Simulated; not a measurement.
# Simulated STM of CO2 on Cu(100), top site, part 3 of 3

What would an STM show on CO2 on Cu(100), top site at several biases?

Plane-wave DFT, PBE-D3(BJ), built-in PAW (the session's first sound run).

So far, work function, upper face (eV): step 2 (relaxing the slab) 4.54.

## Step 3: Band densities for the images (continued)

Level of this step: plane-wave DFT, PBE-D3(BJ), built-in PAW; Tersoff-Hamann images.

Band density in the ca plane at fractional y = 0.000, with atoms of Cu and C within 0.2 Å of it.

Values in Å⁻³, 11 rows by 16 columns, each cell a mean:
```
0.02 0.10 0.01 0.01 0.07 0.05 0.01 0.00 0.00 0.00 0.00 0.00 0.00 0.00 0.00 0.00
0.02 0.02 0.01 0.01 0.01 0.02 0.01 0.00 0.00 0.00 0.00 0.00 0.00 0.00 0.00 0.00
0.02 0.04 0.01 0.01 0.02 0.03 0.01 0.00 0.00 0.00 0.00 0.00 0.00 0.00 0.00 0.00
0.03 0.24 0.01 0.01 0.16 0.12 0.01 0.00 0.00 0.00 0.00 0.00 0.00 0.00 0.00 0.00
0.02 0.04 0.01 0.01 0.03 0.03 0.01 0.00 0.00 0.00 0.00 0.00 0.00 0.00 0.00 0.00
0.01 0.02 0.01 0.01 0.01 0.02 0.01 0.00 0.00 0.00 0.00 0.00 0.00 0.00 0.00 0.00
0.02 0.09 0.01 0.01 0.06 0.05 0.01 0.00 0.00 0.00 0.00 0.00 0.00 0.00 0.00 0.00
0.03 0.20 0.01 0.01 0.13 0.10 0.01 0.00 0.00 0.00 0.00 0.00 0.00 0.00 0.00 0.00
0.02 0.02 0.01 0.01 0.02 0.02 0.01 0.00 0.00 0.00 0.00 0.00 0.00 0.00 0.00 0.00
0.02 0.02 0.01 0.01 0.02 0.02 0.01 0.00 0.00 0.00 0.00 0.00 0.00 0.00 0.00 0.00
0.03 0.19 0.01 0.01 0.13 0.08 0.01 0.00 0.00 0.00 0.00 0.00 0.00 0.00 0.00 0.00
```
Columns run along c (16.0 Å, from fractional 0.31 to 0.99 of the cell), rows up along a (7.7 Å). Atoms in or near the plane, at fractional coordinates: Cu at (0.36, 0.00), Cu at (0.36, 0.33), Cu at (0.36, 0.67), Cu at (0.51, 0.00), Cu at (0.51, 0.33), Cu at (0.51, 0.67), C at (0.65, 0.00).

By hand: a state at energy E under a flat barrier decays with κ = 0.512 √(barrier in eV) Å⁻¹. For the window at +0.1 V the mean barrier is 4.56 − (+0.05) = 4.51 eV, so κ = 1.09 Å⁻¹ for states at the zone centre; the fit gives 1.18 Å⁻¹. It is larger, as for states with momentum along the surface, which decay faster.

Over the biases and setpoints the corrugation runs from 1.2 to 1.5 Å.

## Step 4: Varying the input

A run with a changed input: it repeats the earlier run that gave the images with kpoints.mp_grid.grid from [8, 8, 1] to [2, 2, 1]; its output block differs too.

The input, input.yaml:

```yaml
crystal:
  lattice:
    - [7.6579664403, 0.0, 0.0]
    - [0.0, 7.6579664403, 0.0]
    - [0.0, 0.0, 23.51]
  atoms:
    - { symbol: Cu, position: [0.0, 0.0, 0.3615482773] }
    - { symbol: Cu, position: [0.0, 0.33333333, 0.3615482773] }
    - { symbol: Cu, position: [0.0, 0.66666667, 0.3615482773] }
    - { symbol: Cu, position: [0.33333333, 0.0, 0.3615482773] }
    - { symbol: Cu, position: [0.33333333, 0.33333333, 0.3615482773] }
    - { symbol: Cu, position: [0.33333333, 0.66666667, 0.3615482773] }
    - { symbol: Cu, position: [0.66666667, 0.0, 0.3615482773] }
    - { symbol: Cu, position: [0.66666667, 0.33333333, 0.3615482773] }
    - { symbol: Cu, position: [0.66666667, 0.66666667, 0.3615482773] }
    - { symbol: Cu, position: [0.1670629668, 0.1670251751, 0.4360282903] }
    - { symbol: Cu, position: [0.16669869, 0.4999634446, 0.436191097] }
    - { symbol: Cu, position: [0.1670083656, 0.8330396475, 0.436028615] }
    - { symbol: Cu, position: [0.4999607456, 0.1666504619, 0.436261561] }
    - { symbol: Cu, position: [0.5, 0.5, 0.436221496] }
    - { symbol: Cu, position: [0.5000392544, 0.8333495381, 0.436261561] }
    - { symbol: Cu, position: [0.8329916344, 0.1669603525, 0.436028615] }
    - { symbol: Cu, position: [0.83330131, 0.5000365554, 0.436191097] }
    - { symbol: Cu, position: [0.8329370332, 0.8329748249, 0.4360282903] }
    - { symbol: Cu, position: [0.0, 0.0, 0.5096118144] }
    - { symbol: Cu, position: [-0.0001074859, 0.3331646909, 0.5107364725] }
    - { symbol: Cu, position: [0.0001074859, 0.6668353091, 0.5107364725] }
    - { symbol: Cu, position: [0.3330986794, -0.0001031879, 0.5108409339] }
    - { symbol: Cu, position: [0.3333328964, 0.3334623841, 0.5108375502] }
    - { symbol: Cu, position: [0.3331816282, 0.6667192291, 0.5108693958] }
    - { symbol: Cu, position: [0.6669013206, 0.0001031879, 0.5108409339] }
    - { symbol: Cu, position: [0.6668183718, 0.3332807709, 0.5108693958] }
    - { symbol: Cu, position: [0.6666671036, 0.6665376159, 0.5108375502] }
    - { symbol: C, position: [0.0, 0.0, 0.6485425902] }
    - { symbol: O, position: [0.1325174988, 0.0763653502, 0.6487064354] }
    - { symbol: O, position: [0.8674825012, 0.9236346498, 0.6487064354] }
kpoints:
  mp_grid: { grid: [2, 2, 1] }
hamiltonian:
  xc: pbe
  dispersion: d3bj
scf:
  occupations: { method: fermi_dirac, width: 0.05 }
  convergence: { dr2_threshold: 1.0e-09 }
  n_extra_bands: 54
efield:
  axis: 3
  dipole_correction: true
  ramp_position: 0.97
  ramp_width: 0.06
output:
  band_densities: [{ e_range: [-0.5, 0] }, { e_range: [0, 0.5] }]
  write_potential: true
  write_density: true
  volumetric_format: npy
```

Command:

```bash
dft run input.yaml --threads 4 --pin off --max-ram 12288MiB --backend cpu --events-out ev --progress --plain --runs-dir out
```

Numbers of over 12 decimals in the logs are rounded to 6 here.

The log of the run:

```text
[...]
Crystal: 30 atoms, lattice volume = 1378.731 Å³
Basis set: ecut = 420 eV, 26971 PW (Γ)
Bands: 319, of which v1, the nominal top of the filled ones, is band 265 counted from 1 (264 counted from 0)
Symmetry: 2 space group operations
[...]
k-points: 4
[...]
SCF iter   1: F=—  HF=-180263.448773 eV  |F-HF|=—  |Δ(HF+E_count)|=         —  Δρ=5.18e-3  dr2=9.66e-1  ethr=1.77e-3  p=-0.109 e·Å  D=-1.43e-2 V/Å  ΔV_dip=0.34 eV  dr2_dipole=1.61e-2  V_vac-E_F(+/−)=4.87/4.54 eV  ⟨swp⟩=6.5  Hψ=5557  notcnv=0  defer=105
[...]
SCF iter  19: F=-180263.347936 eV  HF=-180263.347936 eV  |F-HF|=5.53e-10  |Δ(HF+E_count)|=   6.52e-9  Δρ=1.81e-7  dr2=6.27e-10  ethr=1.00e-12  p=0.020 e·Å  D=2.63e-3 V/Å  ΔV_dip=-0.06 eV  dr2_dipole=8.98e-11  V_vac-E_F(+/−)=4.64/4.71 eV  ⟨swp⟩=19.0  Hψ=6589  notcnv=0
SCF 1 converged in 19 iterations: F = -180263.347936 eV  dr2 = 6.27e-10
[...]
SCF converged after 19 iterations
Free energy (F): -180263.347936 eV
[...]
Internal energy: -180263.207858 eV  (E = F + TS)
E sigma→0 (E₀):  -180263.277897 eV
Entropy (-TS):   -0.140078 eV (-4.669 meV/atom)
Fermi energy:    0.524579 eV
Dipole field:    D = 0.002639 V/Å  (p = 0.020108 e·Å, saw-weighted, corrected)
Work function:   Φ+ = 4.6434 eV   Φ− = 4.7054 eV
[...]
--- Band table (eV) ---
  k-point 0: bands = [... 261 lower, -0.4157, -0.4152, -0.4130, -0.4095, -0.3232, 1.7107, 1.7195, 1.7213, ... 50 higher]
  k-point 1: bands = [... 261 lower, 0.0396, 0.0465, 0.3721, 0.4869, 0.4924, 0.5017, 0.5025, 2.1631, ... 50 higher]
  k-point 2: bands = [... 261 lower, 0.0406, 0.0439, 0.3718, 0.4878, 0.4896, 0.4976, 0.5132, 2.1630, ... 50 higher]
  k-point 3: bands = [... 261 lower, 0.9391, 0.9415, 0.9962, 1.0038, 1.0044, 1.0049, 1.2033, 1.2125, ... 50 higher]
--- Band densities, each state counted as filled ---
  window                                       electrons  max residual (eV)  cut levels
  e_range: [-0.5, 0]                            9.000000             4.4e-7           0
  e_range: [0, 0.5]                             4.000000             5.4e-6           0
```

The job ended after 72 s (4 threads of Arm Neoverse V2, shared host; peak memory 6.9 GiB).

```csv
quantity,this run,earlier run,difference
"work function, upper face (eV)",4.643,4.555,0.088
"work function, lower face (eV)",4.705,4.617,0.089
dipole along the normal (e·Å),0.02011,0.01987,2.4e-4
decay constant at -0.5 V (Å⁻¹),1.190,1.184,0.0057
"corrugation at -0.5 V, setpoint from 2.5 Å (Å)",1.443,1.411,0.032
decay constant at +0.5 V (Å⁻¹),1.295,1.161,0.13
```

What moves beyond 0.01 in its unit (for the dipole 0.5 % and 5e-5 e·Å, for corrugations under 0.1 Å a tenth of their size): decay constant at +0.5 V (+0.135 Å⁻¹), work function, lower face (+0.0889 eV), work function, upper face (+0.0882 eV), corrugation at -0.5 V, setpoint from 2.5 Å (+0.0316 Å) and dipole along the normal (+0.000238 e·Å).

The change shows in the results, which are not taken further.

## Step 5: Varying the input: accuracy = "medium"

Another changed input: it repeats the earlier run that gave the images with accuracy to medium; its output block differs too.

Changes to input.yaml since step 4:

```diff
@@ -37,3 +37,3 @@
 kpoints:
-  mp_grid: { grid: [2, 2, 1] }
+  mp_grid: { grid: [8, 8, 1] }
 hamiltonian:
@@ -55 +55,2 @@
   volumetric_format: npy
+accuracy: medium
```

The log of the run:

```text
[...]
Crystal: 30 atoms, lattice volume = 1378.731 Å³
Basis set: ecut = 420 eV, 26971 PW (Γ)
Bands: 319, of which v1, the nominal top of the filled ones, is band 265 counted from 1 (264 counted from 0)
Symmetry: 2 space group operations
[...]
k-points: 34 of 64
[...]
SCF iter   1: F=—  HF=-180263.532919 eV  |F-HF|=—  |Δ(HF+E_count)|=         —  Δρ=3.66e-3  dr2=4.44e-1  ethr=1.77e-3  p=-0.109 e·Å  D=-1.43e-2 V/Å  ΔV_dip=0.34 eV  dr2_dipole=1.31e-2  V_vac-E_F(+/−)=4.84/4.51 eV  ⟨swp⟩=8.3  Hψ=50037  notcnv=0  defer=565
[...]
SCF iter  13: F=-180263.476728 eV  HF=-180263.476728 eV  |F-HF|=4.69e-9  |Δ(HF+E_count)|=   1.86e-9  Δρ=2.88e-7  dr2=9.46e-10  ethr=1.00e-12  p=0.020 e·Å  D=2.61e-3 V/Å  ΔV_dip=-0.06 eV  dr2_dipole=6.81e-11  V_vac-E_F(+/−)=4.56/4.62 eV  ⟨swp⟩=22.2  Hψ=58220  notcnv=0
SCF 1 converged in 13 iterations: F = -180263.476728 eV  dr2 = 9.46e-10
[...]
SCF converged after 13 iterations
Free energy (F): -180263.476728 eV
[...]
Internal energy: -180263.396235 eV  (E = F + TS)
E sigma→0 (E₀):  -180263.436482 eV
Entropy (-TS):   -0.080493 eV (-2.683 meV/atom)
Fermi energy:    0.596488 eV
Dipole field:    D = 0.002608 V/Å  (p = 0.019869 e·Å, saw-weighted, corrected)
Work function:   Φ+ = 4.5552 eV   Φ− = 4.6165 eV
[...]
--- Band table (eV; the first three rows and the last of 34) ---
  k-point 0: bands = [... 261 lower, -0.3572, -0.3566, -0.3543, -0.3509, -0.2970, 1.7541, 1.7635, 1.7654, ... 50 higher]
  k-point 1: bands = [... 261 lower, -0.6401, -0.5606, -0.2264, 0.0957, 0.0970, 1.2435, 1.2483, 1.7055, ... 50 higher]
  k-point 2: bands = [... 261 lower, -0.4663, -0.1411, -0.0406, 0.7030, 0.7040, 0.8013, 0.8062, 1.2792, ... 50 higher]
  k-point 33: bands = [... 261 lower, 1.0070, 1.0092, 1.0569, 1.0646, 1.0650, 1.0660, 1.2371, 1.2463, ... 50 higher]
--- Band densities, each state counted as filled ---
  window                                       electrons  max residual (eV)  cut levels
  e_range: [-0.5, 0]                            4.625000             1.7e-6           0
  e_range: [0, 0.5]                             4.375000             4.3e-6           0
```

Elapsed: 17 min, on 4 threads; peak memory 9.3 GiB; 66 min of CPU time.

Tip height over the top atom over a1 and a2. Constant current at the density 1.990e-06 e/Å^3, sample bias -0.5 V.

Values in Å, 12 rows by 16 columns, each cell a mean:
```
3.15 3.10 3.00 2.81 2.58 2.31 2.06 1.92 1.90 1.97 2.19 2.46 2.72 2.94 3.06 3.14
3.00 2.94 2.83 2.64 2.42 2.19 1.99 1.89 1.87 1.93 2.11 2.35 2.60 2.81 2.93 3.00
2.74 2.67 2.56 2.39 2.21 2.04 1.92 1.85 1.83 1.87 1.98 2.16 2.37 2.56 2.68 2.74
2.39 2.34 2.25 2.14 2.02 1.93 1.86 1.82 1.81 1.82 1.88 1.98 2.10 2.24 2.34 2.39
2.09 2.06 2.02 1.96 1.90 1.85 1.82 1.80 1.79 1.80 1.82 1.87 1.92 1.99 2.05 2.08
1.97 1.95 1.93 1.89 1.85 1.82 1.80 1.79 1.78 1.79 1.81 1.83 1.87 1.91 1.94 1.96
2.00 1.99 1.96 1.91 1.86 1.83 1.80 1.79 1.79 1.79 1.82 1.85 1.88 1.93 1.97 1.99
2.20 2.18 2.13 2.04 1.95 1.88 1.82 1.80 1.80 1.81 1.85 1.90 1.97 2.06 2.13 2.18
2.56 2.53 2.46 2.32 2.15 1.99 1.88 1.83 1.82 1.85 1.92 2.02 2.15 2.31 2.43 2.52
2.88 2.85 2.77 2.61 2.39 2.16 1.97 1.87 1.85 1.89 2.01 2.18 2.39 2.60 2.74 2.84
3.09 3.05 2.96 2.80 2.57 2.31 2.05 1.91 1.88 1.94 2.11 2.34 2.60 2.82 2.97 3.06
3.18 3.14 3.04 2.87 2.64 2.36 2.09 1.93 1.90 1.98 2.18 2.45 2.72 2.94 3.08 3.16
```
Columns: a1 from 0 to 0.963; rows upwards: a2 from 0 to 0.963.

Tip height over the top atom over a1 and a2. Constant current at the density 2.240e-06 e/Å^3, sample bias +0.5 V.

Values in Å, 12 rows by 16 columns, each cell a mean:
```
3.18 3.13 3.03 2.84 2.59 2.30 2.01 1.86 1.82 1.91 2.16 2.47 2.75 2.97 3.10 3.17
3.03 2.97 2.85 2.65 2.41 2.16 1.94 1.83 1.80 1.87 2.07 2.36 2.63 2.84 2.96 3.03
2.75 2.68 2.56 2.37 2.18 2.01 1.87 1.80 1.78 1.81 1.93 2.14 2.37 2.58 2.70 2.76
2.37 2.31 2.22 2.09 1.98 1.89 1.82 1.78 1.77 1.78 1.83 1.93 2.07 2.22 2.32 2.37
2.02 2.00 1.96 1.91 1.86 1.82 1.79 1.77 1.76 1.76 1.78 1.81 1.87 1.93 1.99 2.02
1.89 1.88 1.86 1.84 1.81 1.79 1.77 1.76 1.76 1.76 1.77 1.79 1.81 1.84 1.87 1.89
1.93 1.92 1.89 1.85 1.81 1.78 1.76 1.76 1.76 1.77 1.79 1.81 1.84 1.87 1.90 1.92
2.16 2.14 2.08 1.99 1.89 1.82 1.78 1.76 1.76 1.78 1.82 1.87 1.93 2.01 2.08 2.13
2.56 2.54 2.46 2.31 2.12 1.95 1.82 1.78 1.77 1.81 1.88 1.98 2.12 2.28 2.42 2.51
2.90 2.88 2.80 2.63 2.40 2.14 1.91 1.81 1.79 1.84 1.97 2.15 2.37 2.60 2.76 2.86
3.12 3.09 3.00 2.83 2.60 2.31 2.00 1.84 1.81 1.88 2.07 2.33 2.61 2.84 2.99 3.09
3.21 3.17 3.08 2.90 2.66 2.36 2.04 1.86 1.83 1.91 2.15 2.46 2.74 2.97 3.11 3.19
```
Columns: a1 from 0 to 0.963; rows upwards: a2 from 0 to 0.963.

```csv
quantity,this run,earlier run,difference
"work function, upper face (eV)",4.555,4.555,-4.5e-13
"work function, lower face (eV)",4.617,4.617,9.2e-13
dipole along the normal (e·Å),0.01987,0.01987,4.5e-13
decay constant at -0.5 V (Å⁻¹),1.184,1.184,-1.2e-11
"corrugation at -0.5 V, setpoint from 2.5 Å (Å)",1.411,1.411,-6.4e-13
decay constant at +0.5 V (Å⁻¹),1.161,1.161,-7.1e-12
"corrugation at +0.5 V, setpoint from 2.5 Å (Å)",1.472,1.472,-5.9e-12
```

Nothing in the table moves by 0.01 in its unit (for the dipole 0.5 % and 5e-5 e·Å).

## Step 6: Summary of results

```yaml
work_function: 4.56 eV
filled_states_sample_bias_minus_0p1_v_setpoint_the_mean_density_at_2p5_a: corrugation 1.4 Å, highest over C
filled_states_sample_bias_minus_0p1_v_setpoint_the_mean_density_at_4_a: corrugation 1.3 Å, highest over C
filled_states_sample_bias_minus_0p5_v_setpoint_the_mean_density_at_2p5_a: corrugation 1.4 Å, highest over C
filled_states_sample_bias_minus_0p5_v_setpoint_the_mean_density_at_4_a: corrugation 1.2 Å, highest over C
filled_states_sample_bias_minus_1_v_setpoint_the_mean_density_at_2p5_a: corrugation 1.4 Å, highest over C
filled_states_sample_bias_minus_1_v_setpoint_the_mean_density_at_4_a: corrugation 1.2 Å, highest over C
empty_states_sample_bias_plus_0p1_v_setpoint_the_mean_density_at_2p5_a: corrugation 1.4 Å, highest over C
empty_states_sample_bias_plus_0p1_v_setpoint_the_mean_density_at_4_a: corrugation 1.3 Å, highest over C
empty_states_sample_bias_plus_0p5_v_setpoint_the_mean_density_at_2p5_a: corrugation 1.5 Å, highest over C
empty_states_sample_bias_plus_0p5_v_setpoint_the_mean_density_at_4_a: corrugation 1.4 Å, highest over C
empty_states_sample_bias_plus_1_v_setpoint_the_mean_density_at_2p5_a: corrugation 1.5 Å, highest over C
empty_states_sample_bias_plus_1_v_setpoint_the_mean_density_at_4_a: corrugation 1.5 Å, highest over C
```

What this shows: The bright spots lie over C in the filled states and over C in the empty states, with corrugations from 1.2 to 1.5 Å. Between 3 and 5 Å the density falls as exp(−2κz) with κ from 1.14 to 1.19 Å⁻¹, so the current drops by a factor of 9.8 to 11 per ångström. Windows of 0.1 eV or less hold few states of the mesh, so their images are sensitive to sampling. The Tersoff-Hamann model takes an s-wave tip and leaves out forces between tip and sample. Images nearer than 3 Å are at the edge of what it can describe. The in-plane cell was held at the value typed in, not relaxed.

[Logs are printed without paths, hosts, clocks, repeated set-up lines and the standing remarks that a program may print on its own settings, such as how far it seeks lower states.]

[Hosts, paths, dates, database ids (printed as entryN), source tags and the programs' standing remarks are cut or masked in the printed files.]
